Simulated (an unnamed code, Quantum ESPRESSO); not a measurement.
# Screening and band shifts of 1T-SnS2, 1 layer, part 2 of 6

Wanted: polarisability and gap of 1T-SnS2, 1 layer against a perpendicular field.

Quantum ESPRESSO 7.5; plane-wave DFT, vdW-DF-cx, GBRV ultrasoft pseudopotentials made under PBE; geometry and cross-check by the unnamed code with PAW datasets.

So far: The structure; Relaxation with the unnamed code.

## 3. SCF with pw.x: no field

The zero-field run is the reference. tefield and dipfield are on already, so that all runs share k-points and boundary.

Level of this step: plane-wave DFT, vdW-DF-cx, GBRV ultrasoft pseudopotentials made under PBE (Quantum ESPRESSO 7.5). input_dft overrides the functional of the files.

f0.in

```
&control
  prefix = 'f0'
  outdir = './out'
  pseudo_dir = './pseudo'
  calculation = 'scf'
  tprnfor = .true.
  tefield = .true.
  dipfield = .true.
/
&system
  ibrav = 0
  nat = 3
  ntyp = 2
  ecutwfc = 40
  ecutrho = 200
  input_dft = 'vdw-df-cx'
  occupations = 'smearing'
  smearing = 'fd'
  degauss = 0.004
  edir = 3
  emaxpos = 0.97
  eopreg = 0.04
  eamp = 0.0
/
&electrons
  conv_thr = 1e-09
  mixing_beta = 0.4
  electron_maxstep = 120
  mixing_mode = 'plain'
/
ATOMIC_SPECIES
  S   32.0600  s_pbe_v1.4.uspp.F.UPF
  Sn  118.7100  sn_pbe_v1.4.uspp.F.UPF
CELL_PARAMETERS angstrom
  3.70263872055919 -0.00000000000000 -0.00000000000000
  -1.85131936027960 3.20657919304017 -0.00000000000000
  -0.00000000000000 -0.00000000000000 18.81516684270000
ATOMIC_POSITIONS crystal
  S   0.666666666667 0.333333333333 0.421447597753
  Sn  0.000000000000 0.000000000000 0.500000011231
  S   0.333333333333 0.666666666667 0.578552391016
K_POINTS automatic
  12 12 1 0 0 0
```

Launch:

```
$ OMP_NUM_THREADS=1 mpirun -n 4 pw.x -nk 4 -in f0.in > f0.out
```

The program printed:

```text
Program PWSCF v.7.5 starts
[citation notice left out]

     Parallel version (MPI & OpenMP), running on       4 processor cores
     Number of MPI processes:                 4
     Threads/MPI process:                     1

     MPI processes distributed on     1 nodes
[...]
Current dimensions of program PWSCF are:
     Max number of different atomic species (ntypx) = 10
     Max number of k-points (npk) =  40000
     Max angular momentum in pseudopotentials (lmaxx) =  4
     Presently no symmetry can be used with electric field

     IMPORTANT: XC functional enforced from input :
     Exchange-correlation= VDW-DF-CX
                           (   1   4  27   0   1   0   0)
     Any further DFT definition will be discarded
     Please, verify this is what you really want

     K-points division:     npool     =       4
     Subspace diagonalization in iterative solution of the eigenvalue problem:
     a serial algorithm will be used

     G-vector sticks info
     --------------------
     sticks:   dense  smooth     PW     G-vecs:    dense   smooth      PW
     Sum         673     547    169                72125    51545    9429

     Using Slab Decomposition

     bravais-lattice index     =            0
     lattice parameter (alat)  =       6.9970  a.u.
     unit-cell volume          =    1507.5023 (a.u.)^3
     number of atoms/cell      =            3
     number of atomic types    =            2
     number of electrons       =        26.00
     number of Kohn-Sham states=           17
     kinetic-energy cutoff     =      40.0000  Ry
     charge density cutoff     =     200.0000  Ry
     scf convergence threshold =      1.0E-09
     mixing beta               =       0.4000
     number of iterations used =            8  plain     mixing
     Exchange-correlation= VDW-DF-CX
                           (   1   4  27   0   1   0   0)

     celldm(1)=   6.996973  celldm(2)=   0.000000  celldm(3)=   0.000000
     celldm(4)=   0.000000  celldm(5)=   0.000000  celldm(6)=   0.000000

     crystal axes: (cart. coord. in units of alat)
               a(1) = (   1.000000  -0.000000  -0.000000 )
               a(2) = (  -0.500000   0.866025  -0.000000 )
               a(3) = (  -0.000000  -0.000000   5.081556 )

     reciprocal axes: (cart. coord. in units 2 pi/alat)
               b(1) = (  1.000000  0.577350  0.000000 )
               b(2) = (  0.000000  1.154701  0.000000 )
               b(3) = (  0.000000  0.000000  0.196790 )

     PseudoPot. # 1 for S  read from file:
     ./pseudo/s_pbe_v1.4.uspp.F.UPF
     Pseudo is Ultrasoft + core correction, Zval =  6.0
     Generated by new atomic code, or converted to UPF format
     Using radial grid of  907 points,  6 beta functions with:
                l(1) =   0
                l(2) =   0
                l(3) =   1
                l(4) =   1
                l(5) =   2
                l(6) =   2
     Q(r) pseudized with  8 coefficients,  rinner =    1.300   1.300   1.300
                                                       1.300   1.300

     PseudoPot. # 2 for Sn read from file:
     ./pseudo/sn_pbe_v1.4.uspp.F.UPF
     Pseudo is Ultrasoft + core correction, Zval = 14.0
     Generated by new atomic code, or converted to UPF format
     Using radial grid of  891 points,  6 beta functions with:
                l(1) =   0
                l(2) =   0
                l(3) =   1
                l(4) =   1
                l(5) =   2
                l(6) =   2
     Q(r) pseudized with  8 coefficients,  rinner =    1.350   1.350   1.350
                                                       1.350   1.350

     atomic species   valence    mass     pseudopotential
     S                 6.00    32.06000     S ( 1.00)
     Sn               14.00   118.71000     Sn( 1.00)

     No symmetry found

   Cartesian axes

     site n.     atom                  positions (alat units)
         1        S      tau(   1) = (   0.5000000   0.2886751   2.1416097  )
         2        Sn     tau(   2) = (   0.0000000   0.0000000   2.5407782  )
         3        S      tau(   3) = (  -0.0000000   0.5773503   2.9399465  )

     number of k points=    74  Fermi-Dirac smearing, width (Ry)=  0.0040
                       cart. coord. in units 2pi/alat
        k(    1) = (   0.0000000   0.0000000   0.0000000), wk =   0.0138889
        k(    2) = (   0.0000000   0.0962250   0.0000000), wk =   0.0277778
        k(    3) = (   0.0000000   0.1924501   0.0000000), wk =   0.0277778
        k(    4) = (   0.0000000   0.2886751   0.0000000), wk =   0.0277778
        k(    5) = (   0.0000000   0.3849002   0.0000000), wk =   0.0277778
        k(    6) = (   0.0000000   0.4811252   0.0000000), wk =   0.0277778
        k(    7) = (   0.0000000  -0.5773503   0.0000000), wk =   0.0138889
        k(    8) = (   0.0833333   0.0481125   0.0000000), wk =   0.0277778
        k(    9) = (   0.0833333   0.1443376   0.0000000), wk =   0.0277778
        k(   10) = (   0.0833333   0.2405626   0.0000000), wk =   0.0277778
[...]
k(   74) = (  -0.5000000  -0.8660254   0.0000000), wk =   0.0138889

     Dense  grid:    72125 G-vectors     FFT dimensions: (  32,  32, 162)

     Smooth grid:    51545 G-vectors     FFT dimensions: (  30,  30, 144)

     Initial potential from superposition of free atoms

     starting charge      24.9999, renormalised to      26.0000

     negative rho (up, down):  1.828E-04 0.000E+00

     %%%%%%%%%%%%%%%%%%%%%%%%%%%%%%%%%%%%%%%%%%%%%%%%%%%%%%%%%%%%%%%%%%%%%%%%
     %                                                                      %
     % You are using vdW-DF, which was implemented by the Thonhauser group. %
     % Please cite the following two papers that made this development      %
     % possible and the two reviews that describe the various versions:     %
     %                                                                      %
     %   T. Thonhauser et al., PRL 115, 136402 (2015).                      %
     %   T. Thonhauser et al., PRB 76, 125112 (2007).                       %
     %   K. Berland et al., Rep. Prog. Phys. 78, 066501 (2015).             %
     %   D.C. Langreth et al., J. Phys.: Condens. Matter 21, 084203 (2009). %
     %                                                                      %
     % If you are calculating stress with vdW-DF, please also cite:         %
     %                                                                      %
[...]
negative rho (up, down):  5.974E-07 0.000E+00

[...]
Dipole                0.0016 Ry au,          0.0041 Debye
[...]
total energy              =    -207.27064453 Ry
     estimated scf accuracy    <       0.00751152 Ry

     iteration #  4     ecut=    40.00 Ry     beta= 0.40
[...]
negative rho (up, down):  2.479E-05 0.000E+00

[...]
Dipole               -0.0092 Ry au,         -0.0233 Debye
[...]
total energy              =    -207.27176426 Ry
     estimated scf accuracy    <       0.00161312 Ry

     iteration #  5     ecut=    40.00 Ry     beta= 0.40
[...]
negative rho (up, down):  2.779E-05 0.000E+00

[...]
Dipole                0.0081 Ry au,          0.0205 Debye
[...]
total energy              =    -207.27194480 Ry
     estimated scf accuracy    <       0.00049720 Ry

     iteration #  6     ecut=    40.00 Ry     beta= 0.40
[...]
negative rho (up, down):  3.404E-05 0.000E+00

[...]
Dipole               -0.0003 Ry au,         -0.0008 Debye
[...]
total energy              =    -207.27197350 Ry
     estimated scf accuracy    <       0.00023827 Ry

     iteration #  7     ecut=    40.00 Ry     beta= 0.40
[...]
negative rho (up, down):  3.940E-05 0.000E+00

[...]
Dipole                0.0000 Ry au,          0.0000 Debye
[...]
total energy              =    -207.27201252 Ry
     estimated scf accuracy    <       0.00000859 Ry

     iteration #  8     ecut=    40.00 Ry     beta= 0.40
[...]
negative rho (up, down):  4.115E-05 0.000E+00

[...]
Dipole                0.0001 Ry au,          0.0003 Debye
[...]
total energy              =    -207.27201678 Ry
     estimated scf accuracy    <       0.00000487 Ry

     iteration #  9     ecut=    40.00 Ry     beta= 0.40
[...]
negative rho (up, down):  4.234E-05 0.000E+00

[...]
Dipole               -0.0000 Ry au,         -0.0001 Debye
[...]
total energy              =    -207.27201782 Ry
     estimated scf accuracy    <       0.00000047 Ry

     iteration # 10     ecut=    40.00 Ry     beta= 0.40
[...]
negative rho (up, down):  4.304E-05 0.000E+00

[...]
Dipole               -0.0000 Ry au,         -0.0001 Debye
[...]
total energy              =    -207.27201789 Ry
     estimated scf accuracy    <       0.00000018 Ry

     iteration # 11     ecut=    40.00 Ry     beta= 0.40
[...]
negative rho (up, down):  4.351E-05 0.000E+00

[...]
Dipole                0.0000 Ry au,          0.0000 Debye
[...]
total energy              =    -207.27201787 Ry
     estimated scf accuracy    <       0.00000003 Ry

     iteration # 12     ecut=    40.00 Ry     beta= 0.40
[...]
negative rho (up, down):  4.379E-05 0.000E+00

[...]
Dipole                0.0000 Ry au,          0.0000 Debye
[...]
total energy              =    -207.27201783 Ry
     estimated scf accuracy    <          1.2E-09 Ry

     iteration # 13     ecut=    40.00 Ry     beta= 0.40
[...]
negative rho (up, down):  4.396E-05 0.000E+00

[...]
Dipole                0.0000 Ry au,          0.0000 Debye
[...]
total energy              =    -207.27201786 Ry
     estimated scf accuracy    <          1.3E-09 Ry

     iteration # 14     ecut=    40.00 Ry     beta= 0.40
[...]
negative rho (up, down):  4.421E-05 0.000E+00

[...]
Dipole                0.0000 Ry au,          0.0000 Debye
[...]
End of self-consistent calculation

          k = 0.0000 0.0000 0.0000 (  6389 PWs)   bands (ev):

   -23.5767 -23.5767 -23.5423 -23.5179 -23.5179 -16.1558 -14.4473  -7.7376
    -3.6320  -3.3625  -3.3625  -2.9852  -2.9852  -0.6596   0.8667   2.4445
     2.4445

          k = 0.0000 0.0962 0.0000 (  6389 PWs)   bands (ev):

   -23.5803 -23.5728 -23.5395 -23.5205 -23.5178 -16.0821 -14.3949  -7.7630
    -3.9305  -3.5954  -3.5874  -3.2666  -2.9116  -0.3574   1.2564   2.2877
     2.6108

          k = 0.0000 0.1925 0.0000 (  6404 PWs)   bands (ev):

   -23.5914 -23.5633 -23.5331 -23.5251 -23.5165 -15.8652 -14.2502  -7.8891
    -4.9251  -4.0004  -3.9140  -3.5136  -2.8854  -0.1070   1.6796   2.6286
     3.0092

          k = 0.0000 0.2887 0.0000 (  6428 PWs)   bands (ev):

   -23.6082 -23.5536 -23.5376 -23.5164 -23.5114 -15.5199 -14.0536  -8.2396
    -5.8085  -4.5021  -4.4213  -3.4096  -2.9413  -0.4125   1.9229   3.2024
     3.4045

          k = 0.0000 0.3849 0.0000 (  6454 PWs)   bands (ev):

   -23.6261 -23.5487 -23.5447 -23.5041 -23.5014 -15.0822 -13.8789  -8.8116
    -6.4560  -4.7977  -4.7679  -3.3308  -3.0260  -0.8900   1.9891   3.2958
     3.6201

          k = 0.0000 0.4811 0.0000 (  6450 PWs)   bands (ev):

   -23.6395 -23.5497 -23.5475 -23.4949 -23.4915 -14.6334 -13.8216  -9.3368
    -6.8925  -4.9924  -4.8314  -3.3104  -3.0941  -1.2493   1.9151   3.3145
     3.6811

[...]
the Fermi energy is    -2.0954 ev

!    total energy              =    -207.27201784 Ry
     estimated scf accuracy    <          4.2E-11 Ry
     smearing contrib. (-TS)   =      -0.00000001 Ry
     internal energy E=F+TS    =    -207.27201782 Ry

     The total energy is F=E-TS. E is the sum of the following terms:
     one-electron contribution =    -801.17790666 Ry
     hartree contribution      =     406.85209889 Ry
     xc contribution           =     -59.62777071 Ry
     ewald contribution        =     246.68156066 Ry
     electric field correction =       0.00000000 Ry

     convergence has been achieved in  14 iterations

     negative rho (up, down):  4.421E-05 0.000E+00

     Forces acting on atoms (cartesian axes, Ry/au):

     atom    1 type  1   force =     0.00000001    0.00000006    0.00433124
     atom    2 type  2   force =    -0.00000002   -0.00000009    0.00000272
     atom    3 type  1   force =     0.00000000    0.00000002   -0.00433396

     Total force =     0.006127     Total SCF correction =     0.000016

[...]
=------------------------------------------------------------------------------=
   JOB DONE.
=------------------------------------------------------------------------------=
[...]
[key lines of the parts left out:]
Dipole field          0.0000 Ry au,
```

Numbers from this step:

* free energy: -2820.0795 eV
* Fermi energy: -2.095 eV
* dipole along the normal: 0 e·Å
* valence top, on the run's zero: -2.885 eV
* conduction bottom, on the run's zero: -1.378 eV
* gap by band count: 1.507 eV

The run needed 14 iterations to bring the estimated error under 1e-09 Ry; the largest force on any atom, held or free, is 0.11 eV/Å.

## 4. Electrostatic potential

The vacuum level is read from the electrostatic potential (plot_num = 11), averaged over planes.

f0.pot.in

```
&inputpp
  prefix = 'f0'
  outdir = './out'
  filplot = 'f0.pot.dat'
  plot_num = 11
/
```

Launch:

```
$ OMP_NUM_THREADS=1 mpirun -n 4 pp.x -in f0.pot.in > f0.pot.out
```

This step gave:

```
slope of the potential above                                          : 2.21e-5 eV/Å
upper vacuum line continued to the top atoms, over the valence top    : 6.900 eV
slope of the potential below                                          : -1.80e-5 eV/Å
lower vacuum line continued to the bottom atoms, over the valence top : 6.900 eV
vacuum level at the upper face over the valence top of the mesh       : 6.900 eV
vacuum level at the lower face over the valence top of the mesh       : 6.901 eV
```

The vacuum is flat to 0.1 meV/Å, so its level is well defined. Inside the slab the curve depends on the local part of the pseudopotentials; only the vacuum level has a meaning of its own.

(Part 2 of 6 ends here.)

[Logs are printed without paths, hosts, clocks, repeated set-up lines and the standing remarks that a program may print on its own settings, such as how far it seeks lower states.]

[Hosts, paths, dates, database ids (printed as entryN), source tags and the programs' standing remarks are cut or masked in the printed files.]

[Maps of the electrostatic potential energy from the unnamed code leave out the sawtooth potential of an applied field or a dipole correction, so their vacuum need not be flat; planar profiles and work functions include it.]
